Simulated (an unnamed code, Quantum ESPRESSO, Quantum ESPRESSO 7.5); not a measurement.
# Evanescent states of MgSe, rock salt type, lattice constant set to 5.427 Å

How good a tunnel barrier is MgSe, rock salt type, lattice constant set to 5.427 Å?

Calculated with Quantum ESPRESSO 7.5; plane-wave DFT, LDA, GBRV ultrasoft pseudopotentials (cross-check by the unnamed code with PAW datasets).

This is a report of a sequence of runs, with most program output left out.

The structure was built from a prototype and need not be the compound's stable phase.

## 1. Starting point

It takes space group Fm-3m (No. 225, cubic). Conventional cell: a = 5.427 Å, b = 5.427 Å, c = 5.427 Å, α = 90.00°, β = 90.00°, γ = 90.00°. Nearest to Mg lie 6 Se at 2.71 Å. Nearest to Se lie 6 Mg at 2.71 Å. Farther neighbours and most contacts between anions are not listed.

## 2. Ground state

pwcond needs a cell whose third axis lies along the current and stands perpendicular to the other two.

Input file scf.in:

```
&control
  prefix = 'scf'
  outdir = './out'
  pseudo_dir = './pseudo'
  calculation = 'scf'
  tprnfor = .true.
/
&system
  ibrav = 0
  nat = 4
  ntyp = 2
  ecutwfc = 40
  ecutrho = 200
  occupations = 'fixed'
  nbnd = 20
/
&electrons
  conv_thr = 1e-09
  mixing_beta = 0.6
  electron_maxstep = 120
/
ATOMIC_SPECIES
  Mg  24.3050  mg_lda_v1.4.uspp.F.UPF
  Se  78.9710  se_lda_v1.uspp.F.UPF
CELL_PARAMETERS angstrom
  3.83746850149939 0.00000000000000 0.00000000000000
  0.00000000000000 3.83746850149939 0.00000000000000
  0.00000000000000 0.00000000000000 5.42700000000000
ATOMIC_POSITIONS crystal
  Mg  0.000000000000 0.000000000000 0.000000000000
  Se  0.500000000000 0.500000000000 0.000000000000
  Mg  0.500000000000 0.500000000000 0.500000000000
  Se  0.000000000000 0.000000000000 0.500000000000
K_POINTS automatic
  6 6 6 0 0 0
```

Launch:

```sh
$ OMP_NUM_THREADS=1 mpirun -n 2 pw.x -nk 2 -in scf.in > scf.out
```

Numbers from this step:

* free energy: -4583.4748 eV
* valence top, on the run's zero: 6.113 eV
* conduction bottom, on the run's zero: 7.784 eV
* gap by band count: 1.671 eV

The run needed 7 iterations to bring the estimated error under 1e-09 Ry.

## 3. Complex band structure

ikind = 0 solves one period of the crystal for all kz, real and complex, at each energy and k across. ewind and epsproj trim the two-dimensional plane-wave basis; nz1 sets the subslabs.

Input file cbs.in:

```
&inputcond
  outdir = './out'
  prefixl = 'scf'
  band_file = 'cbs'
  ikind = 0
  ewind = 4.0
  epsproj = 1e-05
  nz1 = 7
  energy0 = 7.44
  denergy = -0.24
/
4
  0.00000000 0.00000000 1.00000000
  0.50000000 0.00000000 1.00000000
  0.50000000 0.50000000 1.00000000
  0.25000000 0.00000000 1.00000000
40
```

Launch:

```sh
$ OMP_NUM_THREADS=1 mpirun -n 2 pwcond.x -in cbs.in > cbs.out
```

This step gave:

| Item | Value |
| --- | --- |
| peak of the smallest κ at the zone centre | 0.153 Å⁻¹ |
| energy of the peak at the zone centre | 1.2 eV |
| peak of the smallest κ at (1/2, 0) | 0.275 Å⁻¹ |
| peak of the smallest κ at (1/2, 1/2) | 0.26 Å⁻¹ |
| peak of the smallest κ at (1/4, 0) | 0.295 Å⁻¹ |

K across = (0, 0) in the cell's reciprocal vectors; values within 0.0025 1/Å of each other count once, columns are sorted by size at each energy, a dash where no further value was kept. Im kz of the slowest decaying states against energy, zero at the highest filled level of the SCF mesh:

```tsv
energy (eV)	decay 1 (Å⁻¹)	decay 2 (Å⁻¹)	decay 3 (Å⁻¹)
-1.92	0.194	0.634	1.26
-1.44	0.594	1.20	1.78
-0.96	0.55	1.15	1.75
-0.48	0.502	1.09	1.72
-0.24	0.475	1.06	1.71
0.00	0.011	0.014	0.446
0.24	0.094	0.212	0.414
0.72	0.141	0.338	0.341
1.20	0.153	0.242	0.406
1.68	0.141	0.446	0.776
2.16	0.099	0.471	0.686
2.64	0.484	0.582	1.45
2.88	0.487	0.522	1.43
3.36	0.373	0.486	1.38
3.84	0.066	0.479	1.33
4.32	0.464	1.28	1.34
4.80	0.083	0.443	1.23
5.28	0.113	0.414	1.17
5.76	0.116	0.376	1.11
6.00	0.109	0.352	1.08
6.48	0.073	0.293	1.02
6.96	0.205	0.948	0.994
7.44	0.062	0.873	0.922
```

K across = (0, 0) in the cell's reciprocal vectors. Re kz of states that move upwards against energy, zero at the highest filled level of the SCF mesh:

```tsv
energy (eV)	channel 1 (Å⁻¹)	channel 2 (Å⁻¹)	channel 3 (Å⁻¹)	channel 4 (Å⁻¹)
-1.92	-0.408	-	-	-
-1.20	-0.284	0.522	0.522	-
-0.48	-0.340	-0.340	-0.155	-
0.00	-	-	-	-
0.72	-	-	-	-
1.44	-	-	-	-
2.16	0.251	-	-	-
2.88	0.133	0.402	-	-
3.36	0.211	0.483	-	-
4.08	-0.559	0.252	0.321	-
4.80	0.520	-	-	-
5.52	-0.462	-	-	-
6.00	-0.361	-	-	-
6.72	-0.216	-	-	-
7.44	-0.569	-0.299	0.0894	0.0894
```

K across = (1/2, 0) in the cell's reciprocal vectors; values within 0.0025 1/Å of each other count once, columns are sorted by size at each energy, a dash where no further value was kept. The Im kz of the slowest decaying states by energy, zero at the highest filled level of the SCF mesh:

```tsv
energy (eV)	decay 1 (Å⁻¹)	decay 2 (Å⁻¹)	decay 3 (Å⁻¹)
-1.92	0.967	1.19	2.11
-1.68	0.908	1.17	2.09
-1.20	0.755	1.12	2.06
-0.96	0.635	1.09	2.04
-0.72	0.381	1.07	2.02
-0.24	0.156	0.593	1.02
0.00	0.194	0.661	0.991
0.24	0.221	0.698	0.963
0.72	0.256	0.733	0.907
0.96	0.266	0.739	0.878
1.20	0.272	0.74	0.849
1.68	0.275	0.732	0.787
1.92	0.271	0.724	0.756
2.16	0.264	0.713	0.723
2.64	0.238	0.653	0.686
2.88	0.217	0.616	0.669
3.36	0.152	0.536	0.63
3.60	0.089	0.49	0.607
3.84	0.44	0.582	1.65
4.32	0.313	0.525	1.61
4.56	0.21	0.491	1.59
4.80	0.08	0.454	1.56
5.28	0.107	0.362	1.52
5.52	0.056	0.303	1.50
5.76	0.223	1.47	2.21
6.24	0.116	1.42	2.20
6.48	0.153	1.40	2.20
6.72	0.171	1.37	2.19
7.20	0.049	0.114	0.179
7.44	0.032	0.162	0.174
```

K across = (1/2, 1/2) in the cell's reciprocal vectors; values within 0.0025 1/Å of each other count once, columns are sorted by size at each energy, a dash where no further value was kept. Table of Im kz of the slowest decaying states by energy, zero at the highest filled level of the SCF mesh:

```tsv
energy (eV)	decay 1 (Å⁻¹)	decay 2 (Å⁻¹)	decay 3 (Å⁻¹)
-1.92	2.08	2.25	-
-1.68	0.128	2.06	2.23
-1.20	0.224	0.243	2.03
-0.96	0.244	0.274	2.02
-0.72	0.255	0.297	2.00
-0.24	0.26	0.327	1.97
0.00	0.256	0.336	1.96
0.24	0.247	0.341	1.94
0.72	0.216	0.344	1.91
0.96	0.192	0.342	1.90
1.20	0.161	0.338	1.88
1.68	0.322	1.85	2.02
1.92	0.311	1.83	2.00
2.16	0.297	1.82	1.99
2.64	0.262	1.78	1.92
2.88	0.239	1.77	1.89
3.36	0.176	1.74	1.82
3.60	0.128	1.72	1.79
3.84	0.032	1.70	1.76
4.32	1.67	1.70	1.83
4.56	0.044	1.65	1.67
4.80	0.082	1.63	1.64
5.28	0.111	1.58	1.60
5.52	0.116	1.55	1.58
5.76	0.116	1.52	1.56
6.24	0.102	1.46	1.52
6.48	0.086	1.43	1.51
6.72	0.059	1.40	1.49
7.20	1.33	1.45	1.60
7.44	1.30	1.43	1.58
```

K across = (1/4, 0) in the cell's reciprocal vectors; values within 0.0025 1/Å of each other count once, columns are sorted by size at each energy, a dash where no further value was kept. Im kz of the slowest decaying states against energy, zero at the highest filled level of the SCF mesh:

```tsv
energy (eV)	decay 1 (Å⁻¹)	decay 2 (Å⁻¹)	decay 3 (Å⁻¹)
-1.92	0.115	0.451	0.942
-1.44	0.142	0.885	1.44
-0.96	0.097	0.828	1.39
-0.48	0.768	1.33	1.39
-0.24	0.088	0.738	1.31
0.00	0.162	0.707	1.28
0.24	0.207	0.304	0.675
0.72	0.259	0.448	0.608
1.20	0.285	0.535	1.11
1.68	0.295	0.454	0.602
2.16	0.292	0.356	0.666
2.64	0.219	0.275	0.778
2.88	0.09	0.261	0.764
3.36	0.216	0.731	0.976
3.84	0.124	0.692	0.901
4.32	0.646	0.817	0.873
4.80	0.098	0.143	0.593
5.28	0.1	0.17	0.531
5.76	0.164	0.457	0.661
6.00	0.15	0.345	0.413
6.48	0.09	0.177	0.302
6.96	0.085	0.191	0.396
7.44	0.113	0.18	1.54
```

## 4. Complex bands with pwcond.x, with ewind = 2.0 and epsproj = 0.001

How much does a setting matter? One run is repeated with a change.

cbs.w.in, as its differences from the input of step 3:

```diff
@@ -3,6 +3,6 @@
   prefixl = 'scf'
-  band_file = 'cbs'
+  band_file = 'cbs.w'
   ikind = 0
-  ewind = 4.0
-  epsproj = 1e-05
+  ewind = 2.0
+  epsproj = 0.001
   nz1 = 7
```

Launch:

```sh
$ OMP_NUM_THREADS=1 mpirun -n 2 pwcond.x -in cbs.w.in > cbs.w.out
```

The changed values were drawn from a wide range, not chosen for quality; the comparison shows what they did here together.

Beside the run it was changed from:

```tsv
quantity	this run	unchanged run	difference
peak of the smallest κ at the zone centre (Å⁻¹)	0.154	0.153	0.0010
peak of the smallest κ at (1/2, 0) (Å⁻¹)	0.274	0.275	-0.0010
peak of the smallest κ at (1/2, 1/2) (Å⁻¹)	0.26	0.26	0
```

The physical values in this table move by up to 0.65 %.

## 5. The same in the unnamed code

As a check, the same structure is run in the unnamed code.

Level of this step: plane-wave DFT, LDA, unnamed-code PAW (unnamed code).

Input file input.yaml:

```yaml
crystal:
  lattice:
    - [3.8374685015, 0.0, 0.0]
    - [0.0, 3.8374685015, 0.0]
    - [0.0, 0.0, 5.427]
  atoms:
    - { symbol: Mg, position: [0.0, 0.0, 0.0] }
    - { symbol: Se, position: [0.5, 0.5, 0.0] }
    - { symbol: Mg, position: [0.5, 0.5, 0.5] }
    - { symbol: Se, position: [0.0, 0.0, 0.5] }
kpoints:
  mp_grid: { grid: [6, 6, 6] }
hamiltonian:
  xc: lda
scf:
  occupations: { method: fixed }
  convergence: { dr2_threshold: 1.0e-09 }
output:
  transmission:
    leads: [[0, 0]]
    kpoints: [[0, 0], [0.5, 0], [0.5, 0.5], [0.25, 0]]
    e_range: [-1.92, 7.44]
    de: 0.24
```

Launch:

```sh
$ dft run input.yaml --threads 2 --pin off --max-ram 4096MiB --backend cpu --events-out ev --progress --plain --runs-dir out
```

It took 21 s on 2 threads; peak memory 0.5 GiB; 28 s of CPU time.

Read from the output:

| Quantity | Value |
| --- | --- |
| free energy | -14574.8855 eV |
| gap by band count | 1.683 eV |
| symmetry operations | 32 |
| slowest decay at the grid energy nearest mid-gap | 0.1505 Å⁻¹ |
| peak of the smallest κ at the zone centre | 0.1533 Å⁻¹ |
| peak of the smallest κ at (1/2, 0) | 0.2756 Å⁻¹ |
| peak of the smallest κ at (1/2, 1/2) | 0.2610 Å⁻¹ |
| peak of the smallest κ at (1/4, 0) | 0.2961 Å⁻¹ |
| valence top, on the run's zero | 7.680 eV |

K across = (0, 0) in the cell's reciprocal vectors; values within 0.0025 1/Å of each other count once, columns are sorted by size at each energy, a dash where no further value was kept. Table of Im kz of the slowest decaying states by energy, zero at the highest filled level of the SCF mesh:

```tsv
energy (eV)	decay 1 (Å⁻¹)	decay 2 (Å⁻¹)	decay 3 (Å⁻¹)
-1.92	0.199	0.635	1.26
-1.68	0.615	1.23	-
-1.20	0.574	1.18	-
-0.96	0.552	1.15	-
-0.72	0.528	1.12	-
-0.24	0.476	1.06	-
0.00	0.0047	0.447	1.03
0.24	0.0936	0.212	0.416
0.72	0.141	0.339	0.343
0.96	0.150	0.298	0.377
1.20	0.153	0.245	0.406
1.68	0.0179	0.141	0.447
1.92	0.125	0.461	0.735
2.16	0.0991	0.472	0.689
2.64	0.485	0.585	1.45
2.88	0.487	0.526	1.43
3.36	0.378	0.487	1.38
3.60	0.275	0.485	1.36
3.84	0.0903	0.480	1.33
4.32	0.466	1.28	1.34
4.56	0.0393	0.456	1.26
4.80	0.0826	0.444	1.23
5.28	0.113	0.415	1.17
5.52	0.118	0.398	1.14
5.76	0.116	0.377	1.11
6.24	0.0961	0.327	1.05
6.48	0.0732	0.295	1.02
6.72	0.0197	0.257	0.985
7.20	0.137	0.913	0.958
7.44	0.0584	0.874	0.922
```

K across = (0, 0) in the cell's reciprocal vectors. Re kz of states that move upwards against energy, zero at the highest filled level of the SCF mesh:

```tsv
energy (eV)	channel 1 (Å⁻¹)	channel 2 (Å⁻¹)	channel 3 (Å⁻¹)	channel 4 (Å⁻¹)
-1.92	-0.409	-	-	-
-1.20	-0.284	0.520	0.520	-
-0.48	-0.341	-0.341	-0.156	-
0.00	-	-	-	-
0.72	-	-	-	-
1.44	-	-	-	-
2.16	0.249	-	-	-
2.88	0.133	0.401	-	-
3.36	0.211	0.482	-	-
4.08	-0.560	0.244	0.321	-
4.80	0.516	-	-	-
5.52	-0.465	-	-	-
6.00	-0.364	-	-	-
6.72	-0.218	-	-	-
7.44	-0.569	-0.299	0.0836	0.0836
```

K across = (1/2, 0) in the cell's reciprocal vectors; values within 0.0025 1/Å of each other count once, columns are sorted by size at each energy, a dash where no further value was kept. Im kz of the slowest decaying states against energy, zero at the highest filled level of the SCF mesh:

```tsv
energy (eV)	decay 1 (Å⁻¹)	decay 2 (Å⁻¹)	decay 3 (Å⁻¹)
-1.92	0.968	1.20	-
-1.68	0.910	1.17	-
-1.20	0.757	1.12	-
-0.96	0.638	1.10	-
-0.72	0.387	1.07	-
-0.24	0.155	0.594	1.02
0.00	0.194	0.661	0.992
0.24	0.221	0.699	0.965
0.72	0.256	0.734	0.909
0.96	0.266	0.740	0.880
1.20	0.273	0.741	0.850
1.68	0.275	0.733	0.789
1.92	0.272	0.725	0.757
2.16	0.265	0.714	0.724
2.64	0.239	0.655	0.687
2.88	0.218	0.618	0.670
3.36	0.154	0.537	0.631
3.60	0.0925	0.492	0.608
3.84	0.442	0.584	-
4.32	0.316	0.526	-
4.56	0.215	0.493	-
4.80	0.0761	0.456	-
5.28	0.108	0.364	-
5.52	0.0577	0.305	1.50
5.76	0.226	1.47	-
6.24	0.115	1.42	-
6.48	0.152	1.40	-
6.72	0.171	1.37	-
7.20	0.0494	0.114	0.179
7.44	0.0326	0.162	0.173
```

K across = (1/2, 1/2) in the cell's reciprocal vectors; values within 0.0025 1/Å of each other count once, columns are sorted by size at each energy, a dash where no further value was kept. The Im kz of the slowest decaying states by energy, zero at the highest filled level of the SCF mesh:

```tsv
energy (eV)	decay 1 (Å⁻¹)	decay 2 (Å⁻¹)	decay 3 (Å⁻¹)
-1.92	-	-	-
-1.68	0.126	-	-
-1.44	0.190	0.198	-
-1.20	0.224	0.243	-
-0.96	0.244	0.274	-
-0.72	0.256	0.297	-
-0.48	0.261	0.315	-
-0.24	0.261	0.327	-
0.00	0.256	0.336	-
0.24	0.248	0.342	-
0.72	0.217	0.345	-
0.96	0.194	0.343	-
1.20	0.163	0.339	-
1.44	0.118	0.332	-
1.68	0.0125	0.323	-
1.92	0.312	-	-
2.16	0.299	-	-
2.40	0.282	-	-
2.64	0.263	-	-
2.88	0.240	-	-
3.12	0.213	-	-
3.36	0.178	-	-
3.60	0.131	-	-
3.84	0.0434	-	-
4.08	-	-	-
4.32	-	-	-
4.56	0.0435	-	-
4.80	0.0815	-	-
5.28	0.111	-	-
5.52	0.116	-	-
5.76	0.116	-	-
6.00	0.112	1.49	-
6.24	0.102	1.46	-
6.48	0.0863	1.43	-
6.72	0.0594	1.40	1.49
6.96	1.36	1.47	-
7.20	1.33	1.45	-
7.44	1.30	1.43	-
```

K across = (1/4, 0) in the cell's reciprocal vectors; values within 0.0025 1/Å of each other count once, columns are sorted by size at each energy, a dash where no further value was kept. Im kz of the slowest decaying states against energy, zero at the highest filled level of the SCF mesh:

```tsv
energy (eV)	decay 1 (Å⁻¹)	decay 2 (Å⁻¹)	decay 3 (Å⁻¹)
-1.92	0.114	0.453	0.943
-1.68	0.137	0.315	0.915
-1.20	0.132	0.858	1.42
-0.96	0.0982	0.829	1.39
-0.72	0.800	1.36	1.41
-0.24	0.0867	0.739	1.31
0.00	0.161	0.164	0.708
0.24	0.207	0.304	0.676
0.72	0.259	0.448	0.610
0.96	0.275	0.496	0.574
1.20	0.286	0.536	1.11
1.68	0.296	0.456	0.603
1.92	0.296	0.410	0.634
2.16	0.293	0.359	0.666
2.64	0.222	0.276	0.779
2.88	0.0985	0.262	0.765
3.36	0.217	0.732	0.977
3.60	0.182	0.713	0.941
3.84	0.126	0.693	0.902
4.32	0.647	0.819	0.874
4.56	0.0639	0.101	0.622
4.80	0.0980	0.143	0.595
5.28	0.101	0.171	0.533
5.52	0.0765	0.171	0.497
5.76	0.165	0.458	0.461
6.24	0.129	0.364	0.574
6.48	0.0920	0.176	0.304
6.72	0.198	0.225	0.467
7.20	0.167	0.292	-
7.44	0.115	0.178	-
```

## 6. The arithmetic

T falls as exp(−2κd). With κ = 0.145 1/Å, 10 Å of barrier pass exp(−2 × 0.145 × 10) = 0.055 of that channel, interfaces aside.

## 7. Outcome

```
gap on the SCF mesh                                                  : 1.67 eV
smallest κ at mid-gap among the four k points, at the zone centre    : 0.145 Å⁻¹
peak of the smallest κ in the stop band at the zone centre           : 0.153 Å⁻¹
peak of the smallest κ in the stop band at (1/2, 0)                  : 0.275 Å⁻¹
peak of the smallest κ in the stop band at (1/2, 1/2)                : 0.260 Å⁻¹
peak of the smallest κ in the stop band at (1/4, 0)                  : 0.295 Å⁻¹
energy of the peak at the zone centre, over the highest filled level : 1.20 eV
peak at the zone centre by unnamed                                   : 0.153 Å⁻¹
```

With a gap of 1.67 eV on the mesh, the smallest κ at mid-gap among the four k points, at the zone centre is 0.145 Å⁻¹ (LDA, GBRV ultrasoft). For a barrier with the Fermi level at mid-gap the slowest state found, at the zone centre, loses a factor of ten in probability every 7.9 Å or so. Stop bands away from the zone centre are mostly wider than the gap, so their peaks can lie above the conduction bottom. At the zone centre pwcond's peak is 0.153 and the unnamed code's 0.153 1/Å, 0 % apart. The cell is the a/√2 one, turned by 45°, with two primitive cells, so X along [001] folds onto kz = 0. A semilocal gap is too small, often by a third to a half and by more in narrow-gap crystals, so real barriers decay faster. Spin-orbit coupling is left out; depending on the atoms that carry the levels of interest, it can split and shift them by tens to hundreds of meV.

[Logs are printed without paths, hosts, clocks, repeated set-up lines and the standing remarks that a program may print on its own settings, such as how far it seeks lower states.]

[Hosts, paths, dates, database ids (printed as entryN), source tags and the programs' standing remarks are cut or masked in the printed files.]

[Maps of the electrostatic potential energy from the unnamed code leave out the sawtooth potential of an applied field or a dipole correction, so their vacuum need not be flat; planar profiles and work functions include it.]
